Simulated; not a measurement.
# Bands, cutoff and cost in G0W0 for In2S3 (alpha (ferroelectric) quintuple layer)

Wanted: a G0W0 gap for In2S3 (alpha (ferroelectric) quintuple layer) that is converged in bands and cutoff, or an estimate of the limit.

Method: G0W0 on PBE, plane waves, PAW; PAW set soft_1.

Most raw output is cut from this account.

### 1. The starting structure

The cell holds 5 atoms: 3 S and 2 In. Cell: a = 3.928 Å, b = 3.928 Å, c = 36.000 Å, α = 90.0°, β = 90.0°, γ = 120.0°. Vacuum lies along c.

Structure file:

```cif
data_structure
_symmetry_space_group_name_H-M 'P 1'
_symmetry_Int_Tables_number 1
_cell_length_a 3.9283
_cell_length_b 3.9283
_cell_length_c 36.0000
_cell_angle_alpha 90.000
_cell_angle_beta 90.000
_cell_angle_gamma 120.000
_cell_volume 481.10
loop_
_atom_site_label
_atom_site_type_symbol
_atom_site_fract_x
_atom_site_fract_y
_atom_site_fract_z
_atom_site_occupancy
S1 S 0.00000 0.00000 0.58872 1
In2 In 0.33333 0.66667 0.55691 1
S3 S 0.33333 0.66667 0.48995 1
In4 In 0.66667 0.33333 0.44476 1
S5 S 0.00000 0.00000 0.41128 1
```

The structure was relaxed with PBE. The runs that relaxed it are not among those shown. The Coulomb interaction is cut off across the vacuum.

### 2. 94 empty bands, screening to 19.5 eV

G0W0 replaces the xc potential by the self-energy, built once from these orbitals. Only a window of levels is corrected, while the sums run over the empty bands that the input names. This step takes PAW set soft_1 files.

File input.yaml:

```yaml
crystal:
  lattice:
    - [3.9282506476, 0.0, 0.0]
    - [-1.9641253238, 3.4019648532, 0.0]
    - [0.0, 0.0, 36.0]
  atoms:
    - { symbol: S, position: [0.0, 0.0, 0.5887196064] }
    - { symbol: In, position: [0.3333333333, 0.6666666667, 0.556910263] }
    - { symbol: S, position: [0.3333333333, 0.6666666667, 0.4899524445] }
    - { symbol: In, position: [0.6666666667, 0.3333333333, 0.4447560755] }
    - { symbol: S, position: [0.0, 0.0, 0.4112803936] }
  periodic: [true, true, false]
kpoints:
  mp_grid: { grid: [6, 6, 1] }
hamiltonian:
  xc: pbe
  pseudopotentials: { kind: paw, paw: { folder: soft_1 } }
scf:
  occupations: { method: fixed }
gw:
  n_empty_bands: 94
  ecut_chi: 19.5
  qp_bands: [v2, c2]
  qp_kpoints: band_edges
  screening: { model: contour_deformation }
```

On the command line:

```bash
$ dft run input.yaml --threads 4 --pin off --max-ram 17510MiB --backend cpu --events-out ev --progress --plain --runs-dir out
```

Wall time 34 s (4 threads of Arm Neoverse V2, shared host); peak memory 1.3 GiB; 2.1 min of CPU time.

Numbers from this step:

```
bands summed                                 : 116
plane waves in the screening matrix          : 115
q-points in the mesh                         : 36
G0W0 gap on the mesh                         : 2.380 eV
k of the valence top                         : 0, 0.1667, 0
k of the conduction bottom                   : 0, 0, 0
starting gap on the mesh                     : 1.163 eV
Z at the valence top                         : 0.7463
Z at the conduction bottom                   : 0.7841
least direct G0W0 gap on the computed points : 2.456 eV
```

The gap on the mesh goes from 1.16 eV to 2.38 eV, a correction of +1.22 eV. Between the two edge states, bare exchange in place of the xc potential would open the gap by 6.11 eV, and correlation takes back 4.89 eV.

### 3. 266 empty bands, screening to 39 eV

Bands and screening cutoff are moved together, since each hides the error of the other.

input.yaml: that of step 2 with these lines changed.

```diff
@@ -20,4 +20,4 @@
 gw:
-  n_empty_bands: 94
-  ecut_chi: 19.5
+  n_empty_bands: 266
+  ecut_chi: 39.0
   qp_bands: [v2, c2]
```

Run time: 1.9 min. Hardware: 4 threads; peak memory 3.4 GiB; 7.1 min of CPU time.

Numbers from this step:

```
bands summed                                 : 288
plane waves in the screening matrix          : 217
q-points in the mesh                         : 36
G0W0 gap on the mesh                         : 2.295 eV
k of the valence top                         : 0, 0.1667, 0
k of the conduction bottom                   : 0, 0, 0
starting gap on the mesh                     : 1.163 eV
Z at the valence top                         : 0.7360
Z at the conduction bottom                   : 0.7760
least direct G0W0 gap on the computed points : 2.370 eV
```

Against the run with 6×6×1 mesh, 94 empty bands, screening to 19.5 eV, PAW set soft_1 files, the gap moves by −0.08 eV.

### 4. 572 empty bands, screening to 65 eV

input.yaml: that of step 3 with these lines changed.

```diff
@@ -19,5 +19,6 @@
   occupations: { method: fixed }
+  convergence: { dr2_threshold: 1.0e-10 }
 gw:
-  n_empty_bands: 266
-  ecut_chi: 39.0
+  n_empty_bands: 572
+  ecut_chi: 65.0
   qp_bands: [v2, c2]
```

The job ended after 8.3 min (4 threads; peak memory 7.2 GiB; 32 min of CPU time).

Numbers from this step:

```yaml
bands_summed: 594
plane_waves_in_the_screening_matrix: 605
g0w0_gap_on_the_mesh: 2.325 eV
k_of_the_valence_top: 0, 0.1667, 0
k_of_the_conduction_bottom: 0, 0, 0
starting_gap_on_the_mesh: 1.163 eV
least_direct_g0w0_gap_on_the_computed_points: 2.395 eV
```

Against the run with 6×6×1 mesh, 266 empty bands, screening to 39 eV, PAW set soft_1 files, the gap moves by +0.03 eV.

### 5. Changing the k mesh: 3×3×1 mesh, 266 empty bands, screening to 39 eV, PAW set soft_1 files

Only the mesh changes. It samples the long-range screening, which converges on its own terms. Bands and cutoff differ from the step before, so it is read against an earlier run that matches them.

input.yaml: that of step 4 with these lines changed.

```diff
@@ -13,3 +13,3 @@
 kpoints:
-  mp_grid: { grid: [6, 6, 1] }
+  mp_grid: { grid: [3, 3, 1] }
 hamiltonian:
@@ -19,6 +19,5 @@
   occupations: { method: fixed }
-  convergence: { dr2_threshold: 1.0e-10 }
 gw:
-  n_empty_bands: 572
-  ecut_chi: 65.0
+  n_empty_bands: 266
+  ecut_chi: 39.0
   qp_bands: [v2, c2]
```

Elapsed: 33 s, on 4 threads; peak memory 2.4 GiB.

Numbers from this step:

- bands summed: 288
- plane waves in the screening matrix: 217
- G0W0 gap on the mesh: 2.029 eV
- k of the valence top: 0, 0.3333, 0
- k of the conduction bottom: 0, 0, 0
- starting gap on the mesh: 1.228 eV
- least direct G0W0 gap on the computed points: 2.043 eV

Against the run with 6×6×1 mesh, 266 empty bands, screening to 39 eV, PAW set soft_1 files, the gap moves by −0.27 eV, while the start moved by +0.06 eV. A band edge is found at another k point on this mesh.

### 6. Convergence and cost

Times are wall times on 4 threads of Arm Neoverse V2, shared host, good to a factor of about two.

```csv
mesh,files,frequency,bands summed,cutoff (eV),start (eV),G0W0 (eV),time,host memory (GiB)
6×6×1,PAW set soft_1,contour deformation,116,19.5,1.163,2.380,34 s,1.3
6×6×1,PAW set soft_1,contour deformation,288,39,1.163,2.295,1.9 min,3.4
6×6×1,PAW set soft_1,contour deformation,594,65,1.163,2.325,8.3 min,7.2
3×3×1,PAW set soft_1,contour deformation,288,39,1.228,2.029,33 s,2.4
```

The parts of the quasiparticle energy at the two band edges (eV; QP = start + Σx + Σc − Vxc):

```csv
run,edge,start,Σx,Σc,Vxc,Z,QP
116 bands,valence top,-6.33,-18.44,2.53,-15.79,0.75,-6.46
116 bands,conduction bottom,-5.17,-10.10,-2.36,-13.56,0.78,-4.08
288 bands,valence top,-6.33,-18.44,2.35,-15.79,0.74,-6.64
288 bands,conduction bottom,-5.17,-10.10,-2.62,-13.56,0.78,-4.34
594 bands,valence top,-6.34,-18.44,2.12,-15.79,0.73,-6.86
594 bands,conduction bottom,-5.17,-10.10,-2.82,-13.56,0.77,-4.54
```

### 7. What came out

- 116 bands, 19.5 eV: 2.380 eV
- 288 bands, 39 eV: 2.295 eV
- 594 bands, 65 eV: 2.325 eV
- mesh and start: 6×6×1, PBE

What this shows: From 116 to 594 bands the gap moves by −0.06 eV while the time grows 15-fold. Σc changes by −0.41 eV at the valence top and −0.46 eV at the conduction bottom, so the levels themselves move more than the gap between them. The gap turns back along the series, so no limit is drawn from it. On the 3×3×1 mesh in place of 6×6×1 the gap differs by −0.27 eV, of which +0.06 eV is already in the start. The mesh in the plane is coarse for a sheet; gap and any exciton binding can still move on denser ones. The many-body steps are scalar-relativistic: spin-orbit coupling is not in them.

[Paths, hosts, dates, memory and timing lines, banners, echoed tables and standing remarks are left out of the program output.]

[Logs are printed without paths, hosts, clocks, repeated set-up lines and the standing remarks that a program may print on its own settings, such as how far it seeks lower states.]

[Runs of the session that timed out or met a known fault of the program may be left out.]

[Cells called generated may have been cut or substituted from an entry of the Crystallography Open Database or the Materials Project.]

[Hosts, paths, dates, database ids (printed as entryN), source tags and the programs' standing remarks are cut or masked in the printed files.]
